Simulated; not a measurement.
# Si on V(100): change of the work function

How does Si on the top site change the work function of V(100) as the layer fills?

Method: plane-wave DFT, PBE, built-in PAW, in the first sound run; inputs show where later runs differ.

Report form: the programs' logs are mostly left out.

## (1) Set-up

The cell holds 5 atoms: 5 V. Cell: a = 3.020 Å, b = 3.020 Å, c = 24.040 Å, α = 90.0°, β = 90.0°, γ = 90.0°. Vacuum lies along c.

## (2) The clean slab

The bare slab comes first, as the zero from which every change is counted. The two lowest layers are held at bulk places and the upper ones relax. The dipole correction removes the false field that a one-sided slab makes across the periodic vacuum, so each face gets a flat vacuum level of its own.

Contents of input.yaml:

```yaml
crystal:
  lattice:
    - [3.02, 0.0, 0.0]
    - [0.0, 3.02, 0.0]
    - [0.0, 0.0, 24.04]
  atoms:
    - { symbol: V, position: [0.0, 0.0, 0.3743760399] }
    - { symbol: V, position: [0.5, 0.5, 0.43718802] }
    - { symbol: V, position: [0.0, 0.0, 0.5] }
    - { symbol: V, position: [0.5, 0.5, 0.56281198] }
    - { symbol: V, position: [0.0, 0.0, 0.6256239601] }
kpoints:
  mp_grid: { grid: [10, 10, 1] }
hamiltonian:
  xc: pbe
scf:
  occupations: { method: fermi_dirac, width: 0.1 }
  convergence: { dr2_threshold: 1.0e-08 }
efield:
  axis: 3
  dipole_correction: true
  ramp_position: 0.97
  ramp_width: 0.06
relax:
  f_tol: 0.02
  max_steps: 60
  constraints: [{ sites: [0, 1] }]
output:
  write_potential: true
  write_density: true
  volumetric_format: npy
```

On the command line:

```bash
> dft run input.yaml --threads 4 --pin off --max-ram 12288MiB --backend cpu --events-out ev --progress --plain --runs-dir out
```

The job ended after 18 s (4 threads of Arm Neoverse V2, shared host; peak memory 0.58 GiB).

This run has no spin polarisation, although V can carry a moment.

Relaxation path:

```csv
step,energy less that of the first step (eV),largest force component (eV/Å)
1,0.0000,1.2016
2,-0.1479,0.3530
3,-0.1609,0.0384
4,-0.1610,0.0054
```

Forces are held to the 8 operations that the run works with; a distortion that breaks them can't arise in this run.

The atoms that moved most (Å):

```csv
atom,dx,dy,dz,length
V5,0.000,0.000,-0.264,0.264
V3,0.000,0.000,-0.044,0.044
V4,0.000,0.000,-0.029,0.029
```

The relaxed structure:

```xyz
5
Lattice="3.0200 0.0000 0.0000 0.0000 3.0200 0.0000 0.0000 0.0000 24.0400" Properties=species:S:1:pos:R:3
V     0.0000    0.0000    9.0000
V     1.5100    1.5100   10.5100
V     0.0000    0.0000   11.9755
V     1.5100    1.5100   13.5013
V     0.0000    0.0000   14.7756
```

This step gave:

```yaml
energy_at_zero_smearing: -14559.1736 eV
work_function_upper_face: 3.712 eV
work_function_lower_face: 3.833 eV
dipole_along_the_normal: 0.006085 e·Å
step_between_the_vacuum_levels: -0.1207 eV
```

Running mean over 1.51 Å of the planar mean; the ramp of the sawtooth is left out. Table of electron's electrostatic potential energy less the Fermi level by z:

```csv
z (Å),electron's electrostatic potential energy less the Fermi level (eV)
3.0,3.83
3.5,3.83
4.0,3.83
4.5,3.83
5.0,3.82
5.5,3.80
6.0,3.75
6.5,3.59
7.0,3.14
7.5,1.85
8.0,-1.26
8.5,-4.91
9.0,-7.39
9.5,-7.87
10.0,-7.82
10.5,-7.90
11.0,-8.10
11.5,-8.13
12.0,-7.94
12.5,-7.74
13.0,-7.82
13.5,-8.68
14.0,-9.45
14.5,-9.22
15.0,-6.97
15.5,-3.27
16.0,0.380
16.5,2.59
17.0,3.32
17.5,3.58
18.0,3.67
18.5,3.70
19.0,3.71
19.5,3.71
20.0,3.71
20.5,3.71
21.0,3.71
```

The relaxation took 4 steps and lowered the energy by 0.16 eV; the largest force on the free atoms ends at 0.0054 eV/Å.

The work function of the upper face is 3.71 eV.

## (3) The covered slab, k-mesh 4×4×1, coverage 0.111 ML

System of this step: V45Si (Si/V(100)). The cell holds 46 atoms: 45 V and 1 Si. Cell: a = 9.060 Å, b = 9.060 Å, c = 26.548 Å, α = 90.0°, β = 90.0°, γ = 90.0°. Vacuum lies along c.

The clean slab as it ended is repeated in the plane and the adsorbate is set on one face; the cell's size fixes the coverage, and the k-mesh shrinks with it to keep the sampling density about even. Adsorbate and upper layers relax, since the dipole depends on the height.

Contents of input.yaml:

```yaml
crystal:
  lattice:
    - [9.06, 0.0, 0.0]
    - [0.0, 9.06, 0.0]
    - [0.0, 0.0, 26.5476224253]
  atoms:
    - { symbol: V, position: [0.0, 0.0, 0.3390134098] }
    - { symbol: V, position: [0.1666666667, 0.1666666667, 0.3958923264] }
    - { symbol: V, position: [0.0, 0.0, 0.4510953671] }
    - { symbol: V, position: [0.1666666667, 0.1666666667, 0.508567297] }
    - { symbol: V, position: [0.0, 0.0, 0.55657046] }
    - { symbol: V, position: [0.0, 0.3333333333, 0.3390134098] }
    - { symbol: V, position: [0.1666666667, 0.5, 0.3958923264] }
    - { symbol: V, position: [0.0, 0.3333333333, 0.4510953671] }
[... 34 atom lines left out ...]
    - { symbol: V, position: [0.6666666667, 0.6666666667, 0.4510953671] }
    - { symbol: V, position: [0.8333333333, 0.8333333333, 0.508567297] }
    - { symbol: V, position: [0.6666666667, 0.6666666667, 0.55657046] }
    - { symbol: Si, position: [0.0, 0.0, 0.6609865902] }
kpoints:
  mp_grid: { grid: [4, 4, 1] }
hamiltonian:
  xc: pbe
scf:
  occupations: { method: fermi_dirac, width: 0.1 }
  convergence: { dr2_threshold: 1.0e-08 }
efield:
  axis: 3
  dipole_correction: true
  ramp_position: 0.97
  ramp_width: 0.06
relax:
  f_tol: 0.02
  max_steps: 60
  constraints:
    - { sites: [0, 1, 5, 6, 10, 11, 15, 16, 20, 21, 25, 26, 30, 31, 35, 36, 40, 41] }
output:
  bader: true
  write_potential: true
  write_density: true
  volumetric_format: npy
```

Wall time 32 min (4 threads); peak memory 7.9 GiB; 2.1 h of CPU time.

Step by step:

```csv
step,energy less that of the first step (eV),largest force component (eV/Å)
1,0.0000,1.9112
2,-0.4433,1.5409
3,-0.7530,0.5791
4,-0.9007,0.2647
5,-0.9755,0.1665
6,-0.9936,0.3844
7,-1.0100,0.0929
8,-1.0118,0.0103
```

Forces are held to the 8 operations that the run works with; a distortion that breaks them can't arise in this run.

The atoms that moved most (Å):

```csv
atom,dx,dy,dz,length
Si46,0.000,0.000,-0.481,0.481
V10,0.000,-0.385,0.157,0.416
V20,-0.385,0.000,0.157,0.416
V15,0.000,0.385,0.157,0.416
V35,0.385,0.000,0.157,0.416
V44,-0.027,-0.027,-0.085,0.093
V34,-0.027,0.027,-0.085,0.093
V14,0.027,-0.027,-0.085,0.093
```

Numbers from this step:

```
energy at zero smearing        : -131667.0237 eV
work function, upper face      : 4.270 eV
work function, lower face      : 3.838 eV
dipole along the normal        : -0.1962 e·Å
step between the vacuum levels : 0.4324 eV
```

Running mean over 1.51 Å of the planar mean; the ramp of the sawtooth is left out. The electron's electrostatic potential energy less the Fermi level by z:

```csv
z (Å),electron's electrostatic potential energy less the Fermi level (eV)
3.5,3.84
4.0,3.84
4.5,3.83
5.0,3.83
5.5,3.81
6.0,3.75
6.5,3.59
7.0,3.14
7.5,1.86
8.0,-1.26
8.5,-4.91
9.0,-7.42
9.5,-7.87
10.0,-7.83
10.5,-7.91
11.0,-8.11
11.5,-8.14
12.0,-7.97
12.5,-7.77
13.0,-7.79
13.5,-8.33
14.0,-8.92
14.5,-8.77
15.0,-7.00
15.5,-3.62
16.0,-0.198
16.5,1.78
17.0,2.33
17.5,2.84
18.0,3.51
18.5,4.00
19.0,4.19
19.5,4.24
20.0,4.26
20.5,4.27
21.0,4.27
21.5,4.27
22.0,4.27
22.5,4.27
23.0,4.27
```

The relaxation took 8 steps and lowered the energy by 1.0 eV; the largest force on the free atoms ends at 0.010 eV/Å.

The covered face has 4.27 eV, +0.56 eV against the clean one; the bare back face has moved by +0.00 eV, a measure of how thin the slab is.

## (4) The covered slab, k-mesh 5×5×1, coverage 0.25 ML

System of this step: V20Si (Si/V(100)). The cell holds 21 atoms: 20 V and 1 Si. Cell: a = 6.040 Å, b = 6.040 Å, c = 26.548 Å, α = 90.0°, β = 90.0°, γ = 90.0°. Vacuum lies along c.

Another coverage, to see how the dipoles act on each other as their distance changes.

Contents of input.yaml:

```yaml
crystal:
  lattice:
    - [6.04, 0.0, 0.0]
    - [0.0, 6.04, 0.0]
    - [0.0, 0.0, 26.5476224253]
  atoms:
    - { symbol: V, position: [0.0, 0.0, 0.3390134098] }
    - { symbol: V, position: [0.25, 0.25, 0.3958923264] }
    - { symbol: V, position: [0.0, 0.0, 0.4510953671] }
    - { symbol: V, position: [0.25, 0.25, 0.508567297] }
    - { symbol: V, position: [0.0, 0.0, 0.55657046] }
    - { symbol: V, position: [0.0, 0.5, 0.3390134098] }
    - { symbol: V, position: [0.25, 0.75, 0.3958923264] }
    - { symbol: V, position: [0.0, 0.5, 0.4510953671] }
    - { symbol: V, position: [0.25, 0.75, 0.508567297] }
    - { symbol: V, position: [0.0, 0.5, 0.55657046] }
    - { symbol: V, position: [0.5, 0.0, 0.3390134098] }
    - { symbol: V, position: [0.75, 0.25, 0.3958923264] }
    - { symbol: V, position: [0.5, 0.0, 0.4510953671] }
    - { symbol: V, position: [0.75, 0.25, 0.508567297] }
    - { symbol: V, position: [0.5, 0.0, 0.55657046] }
    - { symbol: V, position: [0.5, 0.5, 0.3390134098] }
    - { symbol: V, position: [0.75, 0.75, 0.3958923264] }
    - { symbol: V, position: [0.5, 0.5, 0.4510953671] }
    - { symbol: V, position: [0.75, 0.75, 0.508567297] }
    - { symbol: V, position: [0.5, 0.5, 0.55657046] }
    - { symbol: Si, position: [0.0, 0.0, 0.6609865902] }
kpoints:
  mp_grid: { grid: [5, 5, 1] }
hamiltonian:
  xc: pbe
scf:
  occupations: { method: fermi_dirac, width: 0.1 }
  convergence: { dr2_threshold: 1.0e-08 }
efield:
  axis: 3
  dipole_correction: true
  ramp_position: 0.97
  ramp_width: 0.06
relax:
  f_tol: 0.02
  max_steps: 60
  constraints: [{ sites: [0, 1, 5, 6, 10, 11, 15, 16] }]
output:
  bader: true
  dos: { projected: true, e_range: [-8, 4] }
  write_potential: true
  write_density: true
  volumetric_format: npy
  elf: true
```

Wall time 4.7 min (4 threads); peak memory 3.4 GiB; 19 min of CPU time.

Relaxation path:

```csv
step,energy less that of the first step (eV),largest force component (eV/Å)
1,0.0000,1.8919
2,-0.4044,1.5297
3,-0.6494,0.3743
4,-0.6874,0.1619
5,-0.6958,0.0348
6,-0.6964,0.0055
```

The run keeps the 8 symmetry operations that it works with, so distortions that break them were not tested.

The atoms that moved most (Å):

```csv
atom,dx,dy,dz,length
Si21,0.000,0.000,-0.545,0.545
V15,0.000,0.000,0.091,0.091
V10,0.000,0.000,0.091,0.091
V5,0.000,0.000,-0.059,0.059
V20,0.000,0.000,-0.044,0.044
V4,0.024,0.024,-0.009,0.036
V9,0.024,-0.024,-0.009,0.036
V14,-0.024,0.024,-0.009,0.036
```

The relaxed structure:

```cif
data_structure
_symmetry_space_group_name_H-M 'P 1'
_symmetry_Int_Tables_number 1
_cell_length_a 6.0400
_cell_length_b 6.0400
_cell_length_c 26.5476
_cell_angle_alpha 90.000
_cell_angle_beta 90.000
_cell_angle_gamma 90.000
_cell_volume 968.50
loop_
_atom_site_label
_atom_site_type_symbol
_atom_site_fract_x
_atom_site_fract_y
_atom_site_fract_z
_atom_site_occupancy
V1 V 0.00000 0.00000 0.33901 1
V2 V 0.25000 0.25000 0.39589 1
V3 V 0.00000 0.00000 0.45093 1
V4 V 0.25403 0.25403 0.50823 1
V5 V 0.00000 0.00000 0.55436 1
V6 V 0.00000 0.50000 0.33901 1
V7 V 0.25000 0.75000 0.39589 1
V8 V 0.00000 0.50000 0.45116 1
V9 V 0.25403 0.74597 0.50823 1
V10 V 0.00000 0.50000 0.55999 1
V11 V 0.50000 0.00000 0.33901 1
V12 V 0.75000 0.25000 0.39589 1
V13 V 0.50000 0.00000 0.45116 1
V14 V 0.74597 0.25403 0.50823 1
V15 V 0.50000 0.00000 0.55999 1
V16 V 0.50000 0.50000 0.33901 1
V17 V 0.75000 0.75000 0.39589 1
V18 V 0.50000 0.50000 0.45089 1
V19 V 0.74597 0.74597 0.50823 1
V20 V 0.50000 0.50000 0.55490 1
Si21 Si 0.00000 0.00000 0.64044 1
```

This step gave:

```yaml
energy_at_zero_smearing: -58870.8589 eV
work_function_upper_face: 4.533 eV
work_function_lower_face: 3.832 eV
dipole_along_the_normal: -0.1414 e·Å
step_between_the_vacuum_levels: 0.7016 eV
```

The density of states has structure finer than the step of the table below, so its rows give means over 0.2 eV, whole bins alone (the curve runs from -8 to 1.32 eV). Peaks (eV: height): -2.02: 56.9, -1.77: 50.3, -1.59: 52.8, -1.17: 60.5, -1.02: 100.0, -0.78: 49.1, -0.39: 51.3.

Density of states against energy, zero at the Fermi level; means over each step:

```csv
energy (eV),density of states (states/eV a cell)
-6.8,0
-6.6,6.06
-6.4,3.35
-6.2,0
-6.0,0.497
-5.8,1.66
-5.6,1.45
-5.4,2.36
-5.2,1.93
-5.0,1.04
-4.8,0.647
-4.6,2.99
-4.4,4.99
-4.2,1.43
-4.0,7.26
-3.8,2.52
-3.6,5.79
-3.4,8.40
-3.2,4.85
-3.0,16.0
-2.8,21.4
-2.6,24.3
-2.4,27.1
-2.2,30.2
-2.0,28.6
-1.8,25.5
-1.6,23.7
-1.4,28.3
-1.2,35.7
-1.0,59.1
-0.8,40.1
-0.6,31.6
-0.4,41.3
-0.2,31.4
0.0,28.5
0.2,33.2
0.4,30.0
0.6,35.5
0.8,23.4
1.0,27.2
1.2,28.2
```

Projected DOS per atom over height of the atomic layer and energy from the Fermi level. Layers: V4 V4 V4 V4 V4 Si from below.

Ten even steps from '0' (0.00 states/eV) to '9' (3.48 states/eV), each cell a mean:
```
613152
712171
832244
533345
644343
656663
332342
332331
343331
134320
011100
010100
000000
000000
000000
000000
000000
000000
000009
000000
000000
000000
```
Columns: height of the atomic layer (Å) from 9 to 17.0 (not evenly spaced); rows upwards: energy from the Fermi level (eV) from -7.96 to 1.25.

Valence density in the ca plane at fractional y = 0.000, with atoms of V and Si within 0.2 Å of it. It is the smooth field of the valence electrons, not physical close to the nuclei.

Values in units of 1e0 e/Å³, 9 rows by 16 columns, each cell a mean:
```
1.2 5.6 0.4 1.4 5.5 0.3 3.2 3.9 0.4 0.3 0.2 0.0 0.0 0.0 0.0 0.0
0.1 0.4 0.2 0.3 0.4 0.2 0.3 0.3 0.2 0.2 0.1 0.0 0.0 0.0 0.0 0.0
0.1 0.3 0.2 0.3 0.3 0.2 0.3 0.2 0.1 0.0 0.0 0.0 0.0 0.0 0.0 0.0
0.8 3.6 0.3 1.0 3.6 0.3 1.4 3.2 0.1 0.0 0.0 0.0 0.0 0.0 0.0 0.0
2.1 9.7 0.4 2.3 9.6 0.4 3.4 8.6 0.1 0.0 0.0 0.0 0.0 0.0 0.0 0.0
0.4 1.6 0.3 0.5 1.6 0.3 0.7 1.4 0.1 0.0 0.0 0.0 0.0 0.0 0.0 0.0
0.1 0.2 0.2 0.2 0.2 0.2 0.3 0.2 0.1 0.1 0.0 0.0 0.0 0.0 0.0 0.0
0.2 0.9 0.3 0.4 0.8 0.3 0.6 0.6 0.3 0.3 0.1 0.0 0.0 0.0 0.0 0.0
1.9 8.4 0.4 2.1 8.3 0.4 4.8 5.9 0.4 0.2 0.2 0.0 0.0 0.0 0.0 0.0
```
Columns run along c (16.0 Å, from fractional 0.30 to 0.90 of the cell), rows up along a (6.0 Å). Atoms in or near the plane, at fractional coordinates: V at (0.34, 0.00), V at (0.45, 0.00), V at (0.55, 0.00), V at (0.34, 0.50), V at (0.45, 0.50), V at (0.56, 0.50), Si at (0.64, 0.00).

Electrostatic potential energy in the ca plane at fractional y = 0.000, with atoms of V and Si within 0.2 Å of it. With pseudopotentials it is smooth inside the atoms' cores, unlike the true potential.

Ten even steps from '0' (-31 eV) to '9' (6 eV), each cell a mean:
```
72010179840111687101027300027999999999999999
85201589873114788511268731258999999999999999
98767899987678898876789877789999999999999999
99888999999899999988899999999999999999999999
98888899998888999988889999999999999999999999
87434789985346899853468999999999999999999999
74000389851002788510026899999999999999999999
72021179830210588302105899999999999999999999
72010179840111688401106899999999999999999999
85211589873114798631147899999999999999999999
98767899987678899876688999999999999999999999
99888999999899999998899999999999999999999999
98888899998888999888899988899999999999999999
87534789985346898743578864578999999999999999
74000389851002787300047510038999999999999999
71021178830210586112126300017999999999999999
```
Columns run along c (16.0 Å, from fractional 0.30 to 0.90 of the cell; values clipped at the 3rd and 97th percentile), rows up along a (6.0 Å). Atoms in or near the plane, at fractional coordinates: V at (0.34, 0.00), V at (0.45, 0.00), V at (0.55, 0.00), V at (0.34, 0.50), V at (0.45, 0.50), V at (0.56, 0.50), Si at (0.64, 0.00).

ELF in the ca plane at fractional y = 0.000, with atoms of V and Si within 0.2 Å of it. It is the smooth field of the valence electrons, not physical close to the nuclei.

Ten even steps from '0' (0.00) to '9' (0.97), each cell a mean:
```
04777424226775132477735755799997531000000000
01454235423442243245315776899987421000000000
11112345432112455321115778898875310000000000
22235554455434545654334566776643200000000000
21123554443223445543212344433321000000000000
01232245422221355322210111111000000000000000
02676324315763244257641000000000000000000000
04777424227775133377761000000000000000000000
03777424226774133267751000000000000000000000
01454235423442244235420011000000000000000000
11112345432112455432111222222110000000000000
22235554455334445664323455555432100000000000
21123554443223455542224677888764210000000000
01222245422221354222115777899986421000000000
02676324315763232367525765799987531000000000
04777424227775122577745746799998531000000000
```
Columns run along c (16.0 Å, from fractional 0.30 to 0.90 of the cell), rows up along a (6.0 Å). Atoms in or near the plane, at fractional coordinates: V at (0.34, 0.00), V at (0.45, 0.00), V at (0.55, 0.00), V at (0.34, 0.50), V at (0.45, 0.50), V at (0.56, 0.50), Si at (0.64, 0.00).

The relaxation took 6 steps and lowered the energy by 0.70 eV; the largest force on the free atoms ends at 0.0055 eV/Å.

By hand: a sheet of dipoles makes a step −p/(ε₀A) in the electron's potential. With e/ε₀ = 180.95 V·Å, p = -0.1414 e·Å and A = 36.48 Å², that is −180.95 × (-0.1414) / 36.48 = +0.702 eV, and the two vacuum levels of the run differ by +0.702 eV.

The covered face has 4.53 eV, +0.82 eV against the clean one; the bare back face has moved by -0.00 eV, a measure of how thin the slab is.

## (5) Adsorbate added, k-mesh 5×5×1, coverage 0.5 ML

System of this step: V10Si (Si/V(100)). The cell holds 22 atoms: 20 V and 2 Si. Cell: a = 6.040 Å, b = 6.040 Å, c = 26.548 Å, α = 90.0°, β = 90.0°, γ = 90.0°. Vacuum lies along c.

Edit input.yaml of step 4 so:

```diff
@@ -27,2 +27,3 @@
     - { symbol: Si, position: [0.0, 0.0, 0.6609865902] }
+    - { symbol: Si, position: [0.5, 0.5, 0.6609865902] }
 kpoints:
@@ -49,2 +50 @@
   volumetric_format: npy
-  elf: true
```

It took 4.7 min on 4 threads; peak memory 3.4 GiB; 19 min of CPU time.

The steps of the relaxation:

```csv
step,energy less that of the first step (eV),largest force component (eV/Å)
1,0.0000,1.3827
2,-0.5803,1.0891
3,-0.9098,0.3631
4,-0.9916,0.2621
5,-1.0096,0.0797
6,-1.0120,0.0142
```

The run keeps the 16 symmetry operations that it works with, so distortions that break them were not tested.

The atoms that moved most (Å):

```csv
atom,dx,dy,dz,length
Si21,0.000,0.000,-0.578,0.578
Si22,0.000,0.000,-0.578,0.578
V15,0.000,0.000,0.191,0.191
V10,0.000,0.000,0.191,0.191
V5,0.000,0.000,-0.139,0.139
V20,0.000,0.000,-0.139,0.139
V9,0.000,0.000,-0.010,0.010
V4,0.000,0.000,-0.010,0.010
```

The relaxed structure:

```cif
data_structure
_symmetry_space_group_name_H-M 'P 1'
_symmetry_Int_Tables_number 1
_cell_length_a 6.0400
_cell_length_b 6.0400
_cell_length_c 26.5476
_cell_angle_alpha 90.000
_cell_angle_beta 90.000
_cell_angle_gamma 90.000
_cell_volume 968.50
loop_
_atom_site_label
_atom_site_type_symbol
_atom_site_fract_x
_atom_site_fract_y
_atom_site_fract_z
_atom_site_occupancy
V1 V 0.00000 0.00000 0.33901 1
V2 V 0.25000 0.25000 0.39589 1
V3 V 0.00000 0.00000 0.45088 1
V4 V 0.25000 0.25000 0.50819 1
V5 V 0.00000 0.00000 0.55133 1
V6 V 0.00000 0.50000 0.33901 1
V7 V 0.25000 0.75000 0.39589 1
V8 V 0.00000 0.50000 0.45098 1
V9 V 0.25000 0.75000 0.50819 1
V10 V 0.00000 0.50000 0.56376 1
V11 V 0.50000 0.00000 0.33901 1
V12 V 0.75000 0.25000 0.39589 1
V13 V 0.50000 0.00000 0.45098 1
V14 V 0.75000 0.25000 0.50819 1
V15 V 0.50000 0.00000 0.56376 1
V16 V 0.50000 0.50000 0.33901 1
V17 V 0.75000 0.75000 0.39589 1
V18 V 0.50000 0.50000 0.45088 1
V19 V 0.75000 0.75000 0.50819 1
V20 V 0.50000 0.50000 0.55133 1
Si21 Si 0.00000 0.00000 0.63921 1
Si22 Si 0.50000 0.50000 0.63921 1
```

The density of states has structure finer than the step of the table below, so its rows give means over 0.2 eV, whole bins alone (the curve runs from -8 to 1.29 eV). Peaks (eV: height): -1.98: 76.7, -1.17: 79.4, -1.08: 61.1, -0.39: 70.1, 0.09: 81.4, 0.27: 57.7, 0.51: 59.0.

The density of states by energy, zero at the Fermi level; means over each step:

energy (eV), density of states (states/eV a cell) and a bar:
```
     -7.2        0.0 
     -7.0        1.8 #
     -6.8        3.8 ##
     -6.6        3.8 ##
     -6.4        6.0 ####
     -6.2        3.3 ##
     -6.0        0.6 
     -5.8        1.6 #
     -5.6        1.4 #
     -5.4        2.2 #
     -5.2        2.2 #
     -5.0        1.1 #
     -4.8        1.7 #
     -4.6        1.8 #
     -4.4        6.1 ####
     -4.2        1.6 #
     -4.0        6.7 ####
     -3.8        3.3 ##
     -3.6        4.3 ###
     -3.4        8.3 #####
     -3.2        4.8 ###
     -3.0       12.2 #######
     -2.8       19.6 ############
     -2.6       33.5 ####################
     -2.4       21.7 #############
     -2.2       29.2 ##################
     -2.0       34.5 #####################
     -1.8       30.7 ##################
     -1.6       14.6 #########
     -1.4       26.8 ################
     -1.2       38.9 #######################
     -1.0       50.1 ##############################
     -0.8       37.5 ######################
     -0.6       34.0 ####################
     -0.4       44.8 ###########################
     -0.2       30.9 ###################
      0.0       33.1 ####################
      0.2       43.2 ##########################
      0.4       31.3 ###################
      0.6       31.0 ###################
      0.8       26.1 ################
      1.0       24.6 ###############
```

The relaxation took 6 steps and lowered the energy by 1.0 eV; the largest force on the free atoms ends at 0.014 eV/Å.

The covered face has 5.01 eV, +1.30 eV against the clean one; the bare back face has moved by +0.00 eV, a measure of how thin the slab is.

(Continued in part 2 of 2.)

[Logs are printed without paths, hosts, clocks, repeated set-up lines and the standing remarks that a program may print on its own settings, such as how far it seeks lower states.]

[Hosts, paths, dates, database ids (printed as entryN), source tags and the programs' standing remarks are cut or masked in the printed files.]

[Maps of the electrostatic potential energy from the program leave out the sawtooth potential of an applied field or a dipole correction, so their vacuum need not be flat; planar profiles and work functions include it.]

[The density of states shown here was stored with 400 of the rows of the run's finer table, so its peaks can read low, often by over a quarter, or be missed, and its means over a window can be off by a tenth or more.]
